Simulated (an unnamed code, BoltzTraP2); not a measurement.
# Ba2SeO (invented, CuAu-ordered zincblende type): band edges, effective masses and transport, part 2 of 4

How do electrons and holes move in Ba2SeO (invented, CuAu-ordered zincblende type)? Find the band edges, their curvature and the transport coefficients against doping.

unnamed code; DFT PBE, scalar-relativistic, plane waves, PAW.

So far, gap on the ground-state mesh (eV): step 2 (a first look on a coarse mesh) 1.45; step 3 (relaxing cell and atoms) 1.78; step 4 (relaxing cell and atoms, k-mesh 6×6×4, smearing width 0.02 eV) 1.83. The relaxed cell has a = 4.668, c = 6.527 Å (conventional setting).

**5. Tight relaxation**

The runs that follow take small differences, which need a base closer to rest than an ordinary relaxation gives.

File input.yaml:

```yaml
crystal:
  lattice:
    - [4.6678727567, 0.0, 0.0]
    - [0.0, 4.6678727567, 0.0]
    - [0.0, 0.0, 6.5266959482]
  atoms:
    - { symbol: O, position: [0.0, 0.0, 0.0] }
    - { symbol: Se, position: [0.5, 0.5, 0.5] }
    - { symbol: Ba, position: [0.0, 0.5, 0.1876489395] }
    - { symbol: Ba, position: [0.5, 0.0, 0.8123510605] }
kpoints:
  mp_grid: { grid: [6, 6, 4] }
hamiltonian:
  xc: pbe
scf:
  occupations: { method: fixed }
output:
  forces: true
  stress: true
  eigenvalues: true
relax:
  adjacent_minimum: "off"
  f_tol: 0.001
  max_steps: 60
  cell: { stress_tol: 0.01 }
```

Command:

```console
$ dft run input.yaml --threads 2 --pin off --max-ram 5120MiB --backend cpu --events-out ev --progress --plain --runs-dir out
```

Numbers of over 12 decimals in the logs are rounded to 6 here.

The log of the run:

```text
[...]
Crystal: 4 atoms, lattice volume = 142.210 Å³
Basis set: ecut = 420 eV, 2757 PW (Γ), exchange–correlation on 64×64×90 points (8 copies of the dense FFT grid, shifted against one another)
Bands: 26, of which v1, the nominal top of the filled ones, is band 21 counted from 1 (20 counted from 0)
Symmetry: 8 space group operations
[...]
k-points: 30 of 144 (time reversal used)
[...]
--- Relaxed structure (7 steps of the walk, 7 accepted, 1 SCFs on fresh bases) ---
[...]
cell:  # Å, volume = 142.0866 Å³
    - [4.678625, 0, 0]
    - [0, 4.678625, 0.0]
    - [0, 0.0, 6.491075]
  atoms:
    - { symbol: O, position: [0, 0, 0] }
    - { symbol: Se, position: [0.5, 0.5, 0.5] }
    - { symbol: Ba, position: [0, 0.5, 0.186893] }
    - { symbol: Ba, position: [0.5, 0, 0.813107] }
[key lines of the parts left out:]
SCF converged after 8 iterations
Free energy (F): -17941.472890 eV
Fermi energy:    4.952327 eV
P = ⅓ Tr σ = -0.0005 GPa (-0.005 kbar)
```

Elapsed: 35 s, on 2 threads of Intel Xeon Platinum 8488C (Sapphire Rapids), shared host; peak memory 0.49 GiB.

Step by step:

```csv
step,energy less that of the first step (eV),largest force component (eV/Å),pressure (GPa),volume (Å³)
1,0.0000,0.0029,-0.01,142.21
2,-0.0001,0.0071,0.01,142.09
3,-0.0001,0.0012,0.00,142.12
4,-0.0001,0.0023,0.00,142.13
5,-0.0001,0.0046,0.00,142.12
6,-0.0001,0.0027,0.00,142.10
7,-0.0001,0.0005,0.00,142.09
8*,-0.0001,0.0005,0.00,142.09
```

Relaxation steps marked * repeat the geometry before them on a plane-wave basis chosen anew for their cell, so energy and pressure can jump there.

The run keeps the 8 symmetry operations that it works with, so distortions that break them were not tested.

```csv
"conventional cell, symmetrised",before,after,change
a (Å),4.668,4.679,+0.2 %
b (Å),4.668,4.679,+0.2 %
c (Å),6.527,6.491,-0.5 %
volume (Å³/atom),35.55,35.52,-0.1 %
```

The relaxed structure:

```cif
data_structure
_symmetry_space_group_name_H-M 'P 1'
_symmetry_Int_Tables_number 1
_cell_length_a 4.6786
_cell_length_b 4.6786
_cell_length_c 6.4911
_cell_angle_alpha 90.000
_cell_angle_beta 90.000
_cell_angle_gamma 90.000
_cell_volume 142.09
loop_
_atom_site_label
_atom_site_type_symbol
_atom_site_fract_x
_atom_site_fract_y
_atom_site_fract_z
_atom_site_occupancy
O1 O 0.00000 0.00000 0.00000 1
Se2 Se 0.50000 0.50000 0.50000 1
Ba3 Ba 0.00000 0.50000 0.18689 1
Ba4 Ba 0.50000 0.00000 0.81311 1
```

Numbers from this step:

| Quantity | Value |
| --- | --- |
| free energy | -17941.4729 eV |
| pressure | -4.74e-4 GPa |
| volume per atom | 35.52 Å³ |
| gap on the ground-state mesh | 1.843 eV |
| direct gap on the ground-state mesh | 1.843 eV |

The cell shrank by 0.1 % in volume.

**6. Bands over the whole zone**

Transport needs the bands over the whole zone. They are solved at fixed density on 12×12×10 points, with empty bands.

File input.yaml:

```yaml
crystal:
  lattice:
    - [4.6786248088, 0.0, 0.0]
    - [0.0, 4.6786248088, 0.0]
    - [0.0, 0.0, 6.4910753889]
  atoms:
    - { symbol: O, position: [0.0, 0.0, 0.0] }
    - { symbol: Se, position: [0.5, 0.5, 0.5] }
    - { symbol: Ba, position: [0.0, 0.5, 0.1868925938] }
    - { symbol: Ba, position: [0.5, 0.0, 0.8131074062] }
kpoints:
  mp_grid: { grid: [6, 6, 4] }
  band_path:
    path:
      - [[0.0, 0.0, 0.0], [0.0, 0.5, 0.0], [0.5, 0.5, 0.0], [0.0, 0.0, 0.0], [0.0, 0.0, 0.5], [0.0, 0.5, 0.5], [0.5, 0.5, 0.5], [0.0, 0.0, 0.5]]
      - [[0.0, 0.5, 0.0], [0.0, 0.5, 0.5]]
      - [[0.5, 0.5, 0.0], [0.5, 0.5, 0.5]]
    npoints: 8
hamiltonian:
  xc: pbe
scf:
  occupations: { method: gaussian, width: 0.01 }
  n_extra_bands: 10
output:
  eigenvalues: true
  boltztrap: { nscf_kmesh: [12, 12, 10] }
checkpoint:
  read: start.run
  write: ck
  compress: false
  write_wavefunctions: false
  write_every: 100000
```

The log of the run:

```text
Warning: checkpoint.read: basis.xc_grid differs: saved 2, current 1 (points along each axis for each point of the dense box; where the key is left out runs that use forces, runs that use the stress, dielectric runs by a finite field, finite-displacement phonons, runs of phonons.displacement_patterns under a GGA or a meta-GGA, phonons by method: dfpt, dielectric runs by the response, runs on support functions, runs on [...]
[...]
Crystal: 4 atoms, lattice volume = 142.087 Å³
Basis set: ecut = 420 eV, 2765 PW (Γ)
Bands: 31, of which v1, the nominal top of the filled ones, is band 21 counted from 1 (20 counted from 0)
Symmetry: 8 space group operations
[...]
k-points: 30 of 144 (time reversal used)
[...]
SCF iter   1: F=—  HF=-17941.472976 eV  |F-HF|=—  |Δ(HF+E_count)|=         —  Δρ=1.15e-6  dr2=2.97e-9  ethr=1.91e-7  ⟨swp⟩=4.2  Hψ=7927  notcnv=0
eigensolver tolerance schedule: the retry pair's looser diagonalisation over-reported the residual by 27010.42 of it (diagonalisation noise at an unbounded share of the residual, at the tolerance the schedule requests for it); recorded, not acted on — ethr = c·dr2/N_el stays at c = 1.0e-1
[...]
SCF iter   2: F=-17941.472976 eV  HF=-17941.472976 eV  |F-HF|=2.60e-8  |Δ(HF+E_count)|=   4.80e-8  Δρ=8.45e-7  dr2=1.40e-9  ethr=7.07e-12  ⟨swp⟩=7.2  Hψ=4387  notcnv=0
SCF 1 converged in 2 iterations: F = -17941.472976 eV  dr2 = 1.40e-9
[...]
NSCF: frozen V_eff on 75 k-points
[...]
SCF converged after 2 iterations
Free energy (F): -17941.472976 eV
[...]
Internal energy: -17941.472976 eV  (E = F + TS)
E sigma→0 (E₀):  -17941.472976 eV
Fermi energy:    5.873846 eV
[...]
--- Band table (eV; the first three rows and the last of 30) ---
  k-point 0: bands = [... 17 lower, 4.0656, 4.0656, 4.9523, 4.9523, 6.7953, 8.2133, 9.1149, 10.0308, ... 6 higher]
  k-point 1: bands = [... 17 lower, 4.1474, 4.1474, 4.8297, 4.8297, 7.3793, 8.3463, 9.3720, 10.1164, ... 6 higher]
  k-point 2: bands = [... 17 lower, 4.2715, 4.2715, 4.6664, 4.6664, 8.1129, 8.7204, 9.2612, 9.8633, ... 6 higher]
  k-point 29: bands = [... 17 lower, 4.3451, 4.3451, 4.5591, 4.8564, 8.0946, 8.5886, 8.5886, 8.6727, ... 6 higher]
```

Run time: 22 s. Hardware: 2 threads; peak memory 0.67 GiB; 43 s of CPU time.

Numbers from this step:

- free energy: -17941.4730 eV

Electronic bands along the path, in eV, zero at the Fermi level of the run; v1 is the highest filled band, c1 the lowest empty one:

```csv
point,v4,v3,v2,v1,c1,c2,c3,c4
Γ,-1.81,-1.81,-0.92,-0.92,0.92,2.34,3.24,4.16
halfway,-1.77,-1.68,-1.24,-1.03,1.47,2.94,3.30,3.36
X,-1.73,-1.62,-1.53,-1.13,2.14,3.00,3.43,3.85
halfway,-1.59,-1.54,-1.19,-1.11,2.08,3.08,3.12,3.85
M,-1.34,-1.25,-1.25,-1.02,2.25,2.70,3.43,3.43
halfway,-1.70,-1.47,-1.22,-1.14,1.75,3.02,3.21,3.54
Γ,-1.81,-1.81,-0.92,-0.92,0.92,2.34,3.24,4.16
halfway,-1.73,-1.73,-1.04,-1.04,1.50,2.47,3.50,4.24
Z,-1.60,-1.60,-1.21,-1.21,2.24,2.85,3.39,3.99
halfway,-1.68,-1.53,-1.42,-1.23,2.39,2.79,3.77,4.13
R,-1.69,-1.66,-1.55,-1.26,2.10,3.62,3.87,4.01
halfway,-1.58,-1.56,-1.35,-1.22,2.08,3.14,3.18,3.42
A,-1.53,-1.53,-1.31,-1.02,2.22,2.71,2.71,2.80
halfway,-1.71,-1.48,-1.40,-1.32,2.25,3.12,3.52,3.69
Z,-1.60,-1.60,-1.21,-1.21,2.24,2.85,3.39,3.99
jump to X,-1.73,-1.62,-1.53,-1.13,2.14,3.00,3.43,3.85
halfway,-1.72,-1.63,-1.54,-1.20,2.14,3.40,3.47,3.94
R,-1.69,-1.66,-1.55,-1.26,2.10,3.62,3.87,4.01
jump to M,-1.34,-1.25,-1.25,-1.02,2.25,2.70,3.43,3.43
halfway,-1.34,-1.34,-1.33,-1.02,2.23,2.75,3.04,3.04
A,-1.53,-1.53,-1.31,-1.02,2.22,2.71,2.71,2.80
```

On this path the gap is direct, 1.84 eV, with the valence top at Γ and the conduction bottom at Γ.

**7. Search between mesh points**

An extremum need not lie on a mesh point. Small steps around each candidate give slope and curvature, and a Newton step moves towards the true extremum.

input.yaml, the sections that differ from step 6:

```yaml
kpoints:
  mp_grid: { grid: [6, 6, 4] }
output:
  eigenvalues: true
  eigenstates:
    kpoints:
      - [0.416666667, 0.416666667, 0.0]
      - [0.45270557, 0.416666667, 0.0]
      - [0.416666667, 0.45270557, 0.0]
      - [0.416666667, 0.416666667, 0.05]
      - [0.44215002, 0.44215002, 0.0]
      - [0.44215002, 0.391183314, 0.0]
      - [0.44215002, 0.416666667, 0.035355339]
      - [0.44215002, 0.416666667, -0.035355339]
      - [0.416666667, 0.44215002, 0.035355339]
      - [0.416666667, 0.44215002, -0.035355339]
      - [0.380627763, 0.416666667, 0.0]
      - [0.416666667, 0.380627763, 0.0]
      - [0.416666667, 0.416666667, -0.05]
      - [0.391183314, 0.391183314, 0.0]
      - [0.391183314, 0.44215002, 0.0]
      - [0.391183314, 0.416666667, -0.035355339]
      - [0.391183314, 0.416666667, 0.035355339]
      - [0.416666667, 0.391183314, -0.035355339]
      - [0.416666667, 0.391183314, 0.035355339]
# crystal, hamiltonian, scf, checkpoint: as in step 6
```

The log of the run:

```text
[...]
Crystal: 4 atoms, lattice volume = 142.087 Å³
Basis set: ecut = 420 eV, 2765 PW (Γ)
Bands: 31, of which v1, the nominal top of the filled ones, is band 21 counted from 1 (20 counted from 0)
Symmetry: 8 space group operations
[...]
k-points: 30 of 144 (time reversal used)
[...]
SCF iter   2: F=-17941.472976 eV  HF=-17941.472976 eV  |F-HF|=2.60e-8  |Δ(HF+E_count)|=   4.80e-8  Δρ=8.45e-7  dr2=1.40e-9  ethr=7.07e-12  ⟨swp⟩=7.2  Hψ=4387  notcnv=0
SCF 1 converged in 2 iterations: F = -17941.472976 eV  dr2 = 1.40e-9
[...]
SCF converged after 2 iterations
Free energy (F): -17941.472976 eV
[...]
Internal energy: -17941.472976 eV  (E = F + TS)
E sigma→0 (E₀):  -17941.472976 eV
Fermi energy:    5.873846 eV
[...]
--- Band table (eV; the first three rows and the last of 30) ---
  k-point 0: bands = [... 17 lower, 4.0656, 4.0656, 4.9523, 4.9523, 6.7953, 8.2133, 9.1149, 10.0308, ... 6 higher]
  k-point 1: bands = [... 17 lower, 4.1474, 4.1474, 4.8297, 4.8297, 7.3793, 8.3463, 9.3720, 10.1164, ... 6 higher]
  k-point 2: bands = [... 17 lower, 4.2715, 4.2715, 4.6664, 4.6664, 8.1129, 8.7204, 9.2612, 9.8633, ... 6 higher]
  k-point 29: bands = [... 17 lower, 4.3451, 4.3451, 4.5591, 4.8564, 8.0946, 8.5886, 8.5886, 8.6727, ... 6 higher]
```

It took 4.9 s on 2 threads; peak memory 0.47 GiB.

**8. Locating the extrema**

input.yaml, the sections that differ from step 7:

```yaml
output:
  eigenvalues: true
  eigenstates:
    kpoints:
      - [0.424097249, 0.424097249, 0.0]
      - [0.436110216, 0.424097249, 0.0]
      - [0.424097249, 0.436110216, 0.0]
      - [0.424097249, 0.424097249, 0.016666667]
      - [0.4325917, 0.4325917, 0.0]
      - [0.4325917, 0.415602798, 0.0]
      - [0.4325917, 0.424097249, 0.011785113]
      - [0.4325917, 0.424097249, -0.011785113]
      - [0.424097249, 0.4325917, 0.011785113]
      - [0.424097249, 0.4325917, -0.011785113]
      - [0.412084281, 0.424097249, 0.0]
      - [0.424097249, 0.412084281, 0.0]
      - [0.424097249, 0.424097249, -0.016666667]
      - [0.415602798, 0.415602798, 0.0]
      - [0.415602798, 0.4325917, 0.0]
      - [0.415602798, 0.424097249, -0.011785113]
      - [0.415602798, 0.424097249, 0.011785113]
      - [0.424097249, 0.415602798, -0.011785113]
      - [0.424097249, 0.415602798, 0.011785113]
# crystal, kpoints, hamiltonian, scf, checkpoint: as in step 7
```

The log of the run:

```text
[...]
Crystal: 4 atoms, lattice volume = 142.087 Å³
Basis set: ecut = 420 eV, 2765 PW (Γ)
Bands: 31, of which v1, the nominal top of the filled ones, is band 21 counted from 1 (20 counted from 0)
Symmetry: 8 space group operations
[...]
k-points: 30 of 144 (time reversal used)
[...]
--- Band table (eV; the first three rows and the last of 30) ---
  k-point 0: bands = [... 17 lower, 4.0656, 4.0656, 4.9523, 4.9523, 6.7953, 8.2133, 9.1149, 10.0308, ... 6 higher]
  k-point 1: bands = [... 17 lower, 4.1474, 4.1474, 4.8297, 4.8297, 7.3793, 8.3463, 9.3720, 10.1164, ... 6 higher]
  k-point 2: bands = [... 17 lower, 4.2715, 4.2715, 4.6664, 4.6664, 8.1129, 8.7204, 9.2612, 9.8633, ... 6 higher]
  k-point 29: bands = [... 17 lower, 4.3451, 4.3451, 4.5591, 4.8564, 8.0946, 8.5886, 8.5886, 8.6727, ... 6 higher]
[key lines of the parts left out:]
SCF converged after 2 iterations
Free energy (F): -17941.472976 eV
Fermi energy:    5.873846 eV
```

It took 4.9 s on 2 threads; peak memory 0.47 GiB.

**9. Effective masses**

Central differences along 13 directions give the curvature at each extremum. Two step lengths are used, which the caption names.

input.yaml, the sections that differ from step 8:

```yaml
output:
  eigenvalues: true
  eigenstates:
    kpoints:
      - [0.0, 0.0, 0.0]
      - [0.00595701, 0.0, 0.0]
      - [0.0, 0.00595701, 0.0]
      - [0.0, 0.0, 0.008264694]
      - [0.004212242, 0.004212242, 0.0]
      - [0.004212242, -0.004212242, 0.0]
      - [0.004212242, 0.0, 0.005844021]
      - [0.004212242, 0.0, -0.005844021]
      [... 151 more points cut here ...]
# crystal, kpoints, hamiltonian, scf, checkpoint: as in step 8
```

The log of the run:

```text
[...]
Crystal: 4 atoms, lattice volume = 142.087 Å³
Basis set: ecut = 420 eV, 2765 PW (Γ)
Bands: 31, of which v1, the nominal top of the filled ones, is band 21 counted from 1 (20 counted from 0)
Symmetry: 8 space group operations
[...]
k-points: 30 of 144 (time reversal used)
[...]
SCF iter   2: F=-17941.472976 eV  HF=-17941.472976 eV  |F-HF|=2.60e-8  |Δ(HF+E_count)|=   4.80e-8  Δρ=8.45e-7  dr2=1.40e-9  ethr=7.07e-12  ⟨swp⟩=7.2  Hψ=4387  notcnv=0
SCF 1 converged in 2 iterations: F = -17941.472976 eV  dr2 = 1.40e-9
[...]
SCF converged after 2 iterations
Free energy (F): -17941.472976 eV
[...]
Internal energy: -17941.472976 eV  (E = F + TS)
E sigma→0 (E₀):  -17941.472976 eV
Fermi energy:    5.873846 eV
[...]
--- Band table (eV; the first three rows and the last of 30) ---
  k-point 0: bands = [... 17 lower, 4.0656, 4.0656, 4.9523, 4.9523, 6.7953, 8.2133, 9.1149, 10.0308, ... 6 higher]
  k-point 1: bands = [... 17 lower, 4.1474, 4.1474, 4.8297, 4.8297, 7.3793, 8.3463, 9.3720, 10.1164, ... 6 higher]
  k-point 2: bands = [... 17 lower, 4.2715, 4.2715, 4.6664, 4.6664, 8.1129, 8.7204, 9.2612, 9.8633, ... 6 higher]
  k-point 29: bands = [... 17 lower, 4.3451, 4.3451, 4.5591, 4.8564, 8.0946, 8.5886, 8.5886, 8.6727, ... 6 higher]
```

Wall time 18 s (2 threads); peak memory 0.66 GiB; 35 s of CPU time.

Numbers from this step:

| Item | Value |
| --- | --- |
| gap | 1.843 eV |
| least direct gap at the extrema | 1.843 eV |

Principal masses from central differences at 0.008 and 0.03 1/Å; none where several bands meet, where no mass tensor could be fitted or where the gap at the point is too small for a parabola. Band extrema:

```csv
band,point,k1,k2,k3,valleys in the zone,degeneracy,E - E_VBM (eV),direct gap there (eV),m1 (m_e),m2 (m_e),m3 (m_e),DOS mass of one valley (m_e),conductivity mass (m_e),non-parabolicity (1/eV)
conduction,Γ,0,0,0,1,1,1.843,1.843,0.319,0.476,0.476,0.417,0.409,-
valence,Γ,0,0,0,1,2,0,1.843,-,-,-,-,-,-
valence,Γ-M 0.84,0.4219,0.4219,0,4,1,-0.0841,3.156,2.48,6.43,6.84,4.78,4.26,-
```

Cartesian directions of the cell. Directional masses, by row:

```csv
band,point,branch from the edge,offset from the edge (eV),m along 100 (m_e),m along 010 (m_e),m along 001 (m_e),m along 110 (m_e),m along 101 (m_e),m along 011 (m_e),m along 111 (m_e)
conduction,Γ,1,0,0.477,0.477,0.319,0.476,0.382,0.382,0.409
valence,Γ,1,0,3.27,3.27,1.61,1.63,2.16,2.16,1.64
valence,Γ,2,0,0.9,0.9,1.61,1.24,1.15,1.15,1.33
valence,Γ-M 0.84,1,0,3.6,3.6,6.76,2.47,4.73,4.73,3.14
```

The band alignment (eV, zero at the valence-band maximum):

```csv
,energy (eV)
conduction Γ,1.84
valence Γ,0.00
valence Γ,0.00
valence Γ-M 0.84,-0.08
```

The refined gap is 1.843 eV, within a few meV of the value on the ground-state mesh. Spin–orbit coupling is left out, and with these heavy atoms it can move the edges and change the masses.

(Part 2 of 4 ends here.)

[Launcher and loader lines and one remark on files are left out of these logs.]

[Logs are printed without paths, hosts, clocks, repeated set-up lines and the standing remarks that a program may print on its own settings, such as how far it seeks lower states.]

[Hosts, paths, dates, database ids (printed as entryN), source tags and the programs' standing remarks are cut or masked in the printed files.]
